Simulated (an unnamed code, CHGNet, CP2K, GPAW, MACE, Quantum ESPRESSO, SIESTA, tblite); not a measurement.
# Running random packing of Na45P55 (at. %) (65 atoms) with GPAW

Aim: run random packing of Na45P55 (at. %) (65 atoms) in GPAW and see how near its forces come to a plane-wave reference.

Program: GPAW 26.7.0. Level of theory: the method is named at each step. Results are calculated unless marked as measured.

## 1. The structure

The cell holds 65 atoms: 29 Na and 36 P. Cell: a = 11.120 Å, b = 11.120 Å, c = 11.120 Å, α = 90.0°, β = 90.0°, γ = 90.0°. 65 atoms (29 Na, 36 P) packed at random in a cube at 2.15 g/cm³ and pushed apart as soft spheres; a start for melting by ab initio MD, not an equilibrated structure. Then every atom was moved at random, 0.05 Å r.m.s. a Cartesian component.

The yardstick, on the same geometry:

- method: Kohn-Sham DFT, PBE, PAW, plane waves (unnamed code); cutoff 420 eV, Γ point, fermi-dirac smearing of 0.05 eV; PAW set soft_2
- r.m.s. force component: 0.7795 eV/Å
- longest force: 2.919 eV/Å
- pressure: 3.044 GPa
- SCF cycles: 11
- time: 18 s on 4 threads of Arm Neoverse V1, shared host
- CPU time: 66 s

## 2. PBE, grid h 0.18 Å

Method: Kohn-Sham DFT, PBE, PAW, finite differences on a real-space grid.

Input file run.py:

```python
import numpy as np
from ase.io import read
from gpaw import GPAW, FermiDirac
from ase.parallel import parprint as print

atoms = read("structure.xyz")
atoms.calc = GPAW(
    mode="fd",
    h=0.18,
    xc="PBE",
    kpts={"size": (1, 1, 1), "gamma": True},
    occupations=FermiDirac(0.05),
    maxiter=200,
    symmetry={"point_group": False},
    nbands=263,
    txt="gpaw.txt",
)
energy = atoms.get_potential_energy(force_consistent=True)
forces = atoms.get_forces()
print(f"energy {energy:.6f} eV")
print("forces (eV/A)")
for i, (a, f) in enumerate(zip(atoms, forces)):
    print(f"{i:4d} {a.symbol:2s} {f[0]:10.5f} {f[1]:10.5f} {f[2]:10.5f}")
print(f"Fermi level {atoms.calc.get_fermi_level():.4f} eV")
for k in range(len(atoms.calc.get_ibz_k_points())):
    for s in range(atoms.calc.get_number_of_spins()):
        e = atoms.calc.get_eigenvalues(kpt=k, spin=s)
        n = np.searchsorted(e, atoms.calc.get_fermi_level())
        print(f"k {k} spin {s} levels about the Fermi level:", np.round(e[max(n - 6, 0):n], 4).tolist(), "|", np.round(e[n:n + 6], 4).tolist())
```

Input file structure.xyz:

```xyz
65
Lattice="11.11950 0.00000 0.00000 0.00000 11.11950 0.00000 0.00000 0.00000 11.11950" Properties=species:S:1:pos:R:3 pbc="T T T"
Na 10.77546 8.66354 0.47436
Na 4.80418 0.28655 6.80591
Na 10.49369 0.71209 0.35471
Na 2.33509 11.10126 2.16808
Na 6.15253 8.28036 2.13061
Na 8.01694 3.42447 10.89188
Na 9.86366 3.52210 8.49886
Na 4.56611 3.46317 2.04855
Na 1.15910 9.09842 4.27245
Na 1.43909 1.41785 8.24389
Na 2.20689 0.71587 5.07561
Na 9.02459 1.89209 2.48043
Na 4.08453 9.97786 4.13523
Na 5.32224 3.83589 10.53195
Na 8.00871 0.22795 5.54429
Na 0.44133 2.01986 3.46072
Na 10.70152 0.11108 5.13499
Na 3.57692 10.67550 10.77135
Na 4.05517 7.50911 5.19181
Na 6.59119 8.92518 5.38328
Na 0.30301 6.49034 3.71013
Na 5.84497 5.57721 5.78347
Na 1.46355 9.92838 6.97871
Na 3.42670 8.61583 1.62489
Na 10.04725 10.36871 2.62543
Na 9.41166 7.61441 9.42500
Na 1.45465 9.44946 9.69520
Na 7.80922 0.19593 0.45267
Na 7.12437 3.96110 3.06287
P 5.52750 9.10743 9.99721
P 2.34666 2.68625 10.42620
P 5.12509 0.85298 2.53636
P 5.50237 7.84103 7.36044
P 7.76241 3.27925 5.57042
P 7.38035 6.04089 8.95531
P 10.06493 10.11541 9.52452
P 8.39467 1.25150 8.73659
P 7.85393 8.73448 0.12843
P 10.76078 3.60761 5.85620
P 4.81007 1.18968 9.33382
P 3.39756 2.45819 6.80725
P 8.56524 7.93287 3.82622
P 2.97791 4.50462 9.58156
P 1.99384 2.43473 1.43886
P 8.27502 5.70530 6.56473
P 10.20981 4.23442 3.07365
P 4.93672 5.10819 8.33540
P 3.70391 9.50006 8.43281
P 5.14288 2.07412 5.00544
P 2.91442 4.63416 6.51225
P 8.23054 6.25717 2.47131
P 7.46497 10.28787 3.31784
P 4.07596 5.42865 3.77752
P 1.36014 5.56475 0.64004
P 10.35893 0.13633 7.78621
P 6.60654 2.04710 6.98749
[... 5 atom lines left out ...]
P 10.00344 6.23726 0.87221
P 5.42609 5.73333 1.46911
P 1.72052 6.44420 6.07314
P 2.28028 4.52797 2.62965
```

Command:

```sh
$ OMP_NUM_THREADS=1 mpirun -np 4 gpaw python run.py > output.txt
```

Log:

```text
energy -203.162227 eV
forces (eV/A)
   0 Na    0.51626   -0.19916    0.68850
   1 Na   -0.03419   -1.72781    0.52027
   2 Na    1.04527    0.62396   -0.68346
   3 Na   -0.21361   -0.01974   -0.13455
   4 Na    0.01571   -0.16574   -0.19603
   5 Na   -0.24990    0.47232   -0.36843
   6 Na   -0.37859   -0.51731    0.10760
   7 Na   -0.01190   -1.57208    0.04378
   8 Na   -0.24562   -0.96265   -0.12956
   9 Na    0.27324    0.62958    0.26738
  10 Na    0.77956    1.09493    0.07197
  11 Na   -0.83419    0.17093    0.58484
  12 Na    0.87066    0.52854    0.08186
  13 Na    0.39415   -0.47713    0.17914
  14 Na    0.11738    0.57377    0.97594
  15 Na    0.23832    0.89323    0.17439
  16 Na   -0.88404    0.24551    0.50615
  17 Na   -0.07753    0.62054    0.99045
  18 Na   -0.85050    0.28025    0.35763
  19 Na    0.94529   -0.14858    0.12571
  20 Na   -0.31082   -0.22828   -0.12763
  21 Na   -0.15822   -0.81797   -0.18609
  22 Na    0.59962   -0.29938   -0.14571
  23 Na   -0.03016   -1.19370   -0.03823
[...]
57 P     0.95740    1.48587    1.45252
  58 P     0.16661    0.33455   -0.34281
  59 P    -0.30585   -1.61815   -0.78513
  60 P     0.18319    1.26808   -1.01252
  61 P    -0.25841   -1.63503    0.59895
  62 P     0.14892    1.11209    1.10781
  63 P    -0.59858   -0.09893    1.14921
  64 P    -1.01106    0.40009   -0.21015
Fermi level 3.5536 eV
k 0 spin 0 levels about the Fermi level: [3.2171, 3.2704, 3.3704, 3.469, 3.4751, 3.5479] | [3.5552, 3.5628, 3.5995, 3.6903, 3.7203, 3.8984]
```

gpaw.txt:

```text
Input parameters:
  mode=FD(),
  h=0.18,
  kpts=MonkhorstPack(size=(1, 1, 1), gamma=True),
  maxiter=200,
  nbands=263,
  occupations=Occupations(name='fermi-dirac', width=0.05, fixmagmom=False),
  symmetry=Symmetry(point_group=False),
  xc=XC(name='PBE')
Diagonalizing LCAO Hamiltonian
Converting LCAO to fd mode
        .--------------------------.
       /|       Na                 |
      / |                          |
     /  | Na P      P           P  |
    /   |       P            Na    |
   /    |       Na     Na          |
  /     P  Pa          P       P   |
 *      |       P  P           P   |
 |      |    P             Na      |
 |      |P            PNaP         |
 |   Na | NP    NaaNa     P        |
 |      |  P  Na  P       PP P  Na |
 |    Na|    Na       P            |
 |      |     PP     Na            |
 |     Na------Na----Na--P-Na------.
 | Na  / P           Na   P      Na
 |    /       Na  P          P   /
 |   /  P     P         Na      /
[... lines left out ...]
  Converge bands: occupied
[... lines left out ...]
  MSR1-Mixer
occupation numbers:
  Fermi-Dirac:
    width: 0.0500  # eV
FastPoissonSolver using
    Stencil: 6*3+1=19 point O(h^6) finite-difference Laplacian
xc functional:
  name: PBE with 2 nearest neighbor stencil
interpolation: tri-quintic # 5. degree polynomial
convergence criteria:
- Maximum [total energy] change in last 3 cyles: 0.0005 eV / valence electron
- Maximum integral of absolute [dens]ity change: 0.0001 electrons / valence electron
- Maximum integral of absolute [eigenst]ate change: 4e-08 eV^2 / valence electron
maximum number of iterations: 200
SCF iterations
|iter     |      energy | eigst |  dens |
|---------|-------------|-------|-------|
|iter:   1| -208.249097 | +0.48 |       |
|iter:   2| -206.263961 | -0.27 | -1.16 |
|iter:   3| -204.401495 | -0.82 | -1.26 |
|iter:   4| -204.476333 | -1.04 | -1.39 |
[...]
|iter:   8| -203.046316 | -2.07 | -1.93 |
|iter:   9| -202.993623 | -2.45 | -2.12 |
|iter:  10| -202.968589c| -2.78 | -2.32 |
|iter:  11| -202.961173c| -3.21 | -2.54 |
|iter:  12| -202.962129c| -3.50 | -2.77 |
[...]
|iter:  18| -202.956719c| -5.95 | -3.93 |
|iter:  19| -202.956840c| -6.24 | -4.00 |
|iter:  20| -202.956852c| -6.43 | -4.14c|
|iter:  21| -202.956803c| -6.78 | -4.21c|
|iter:  22| -202.956826c| -7.30 | -4.60c|
|iter:  23| -202.956811c| -7.80c| -4.73c|
Converged in 23 steps
Energy contributions relative to reference atoms: (reference = -463044.596145)
Energy contributions:
  Kinetic:         305.661757
  Coulomb:        -262.349587
  Zero:             -1.272516
  External:          0.000000
  Xc:             -244.791050
  Entropy:          -0.410830
  Spinorbit:         0.000000
  ----------------------------
  Free energy:    -203.162227
  Extrapolated:   -202.956811
dipole moment: (64.012268, -42.836835, -36.238598)  # |e|*Ang
Fermi level: 3.554
Eigenvalues  # (at kpt = [0.000, 0.000, 0.000])
| band index |      eig [eV] | occ [0-2] |
|------------|---------------|-----------|
|          0 |       -21.897 |     2.000 |
|        ... |               |           |
|        183 |         3.088 |     2.000 |
|        184 |         3.107 |     2.000 |
[...]
|        198 |         3.985 |     0.000 |
|        ... |               |           |
|        262 |         8.972 |     0.000 |
Gap: 0.007 eV
Transition (v -> c):
  (s=0, k=0, n=190, [0.00, 0.00, 0.00]) -> (s=0, k=0, n=191, [0.00, 0.00, 0.00])
No difference between direct/indirect transitions
```

Banners, paths, timers and routine set-up lines are dropped from the logs unmarked, and long logs keep their key lines alone; longer cuts are marked.

Against the reference:

- r.m.s. force component: 0.7811 eV/Å
- r.m.s. difference of force components: 13.22 meV/Å
- longest difference of force vectors: 66.02 meV/Å
- force difference over r.m.s. force: 1.696 %
- slope of forces against the reference's: 1.002
- correlation of force components: 0.9999

Length of the force difference by element (eV/Å):

```
element  atoms   mean   most
     Na     29  0.007  0.024
      P     36  0.026  0.066
```

Local excerpt of 10 atoms (numbers count through the whole input) about P30, picked at random; x, y, z are measured from there.

```
atom      x      y      z  distance (Å)     Fx     Fy  Fz (eV/Å)
 P30   0.00   0.00   0.00          0.00   0.80  -0.04       0.03
 P48  -1.82   0.39  -1.56          2.43   2.01  -1.27      -0.76
Na18  -1.95   1.57   0.77          2.62  -0.08   0.62       0.99
 P38   2.33  -0.37   1.25          2.67  -0.48  -0.25      -0.85
 P33  -0.03  -1.27  -2.64          2.93  -0.92   0.20       2.77
 P57  -2.62  -1.74   0.43          3.17   0.11  -1.02       0.31
 P40  -0.72   3.20  -0.66          3.35   0.18   0.52       0.03
 Na5   0.63  -0.83   3.25          3.41   0.02  -0.17      -0.20
Na24  -2.10  -0.49   2.75          3.49  -0.03  -1.19      -0.04
Na28   2.28   2.21   1.57          3.54  -1.30   0.00      -0.46
```

Atoms are counted from 1 here, from 0 in the log.

Forces lie 1.7 % from the reference's.

The difference per atom is largest on P (0.026 eV/Å on average, against 0.007 on Na).

Further runs of this program without a result: GPAW PBE, LCAO dzp, h 0.2 Å (cut off at its time limit); GPAW PBE, LCAO szp(dzp), h 0.2 Å (cut off at its time limit); GPAW PBE, LCAO dzp, h 0.15 Å (cut off at its time limit); GPAW PBE, LCAO dzp, h 0.2 Å, other mixer settings (cut off at its time limit).

## 3. Summary of results

| Quantity | Value |
| --- | --- |
| force difference from the reference | GPAW PBE, grid h 0.18 Å, 1.7 % |

**Reading.** PBE on plane waves or a grid with other potentials, cutoffs or grids differs from the reference by 1.7 % (GPAW PBE, grid h 0.18 Å) of the r.m.s. force; this holds the reference's own error, so differences of a few per cent don't tell which side is nearer the exact PBE result. The potentials hold different valence shells: 441 electrons in the reference, 383 in GPAW; this bears on differences. The electron count is odd in unnamed-code plane waves (reference) and GPAW PBE, grid h 0.18 Å, and they have no spin polarisation, so the unpaired electron is spread evenly over both spins. The reference's pressure of 3.0 GPa belongs to a cell and atoms that aren't relaxed at this level. The electron count is odd and the run has no spin polarisation, so levels at the top are partly filled by construction. The electronic-structure runs sample only Γ, in a cell whose shortest periodic width is 11 Å, which is coarse for a cell with partly filled levels.

[Also dropped from logs without a mark: logging warnings of Python, and SIESTA's first energy breakdown and zero terms.]

[Logs are printed without paths, hosts, clocks, repeated set-up lines and the standing remarks that a program may print on its own settings, such as how far it seeks lower states.]

[Hosts, paths, dates, database ids (printed as entryN), source tags and the programs' standing remarks are cut or masked in the printed files.]

[This study's Quantum ESPRESSO runs used version 7.5.]
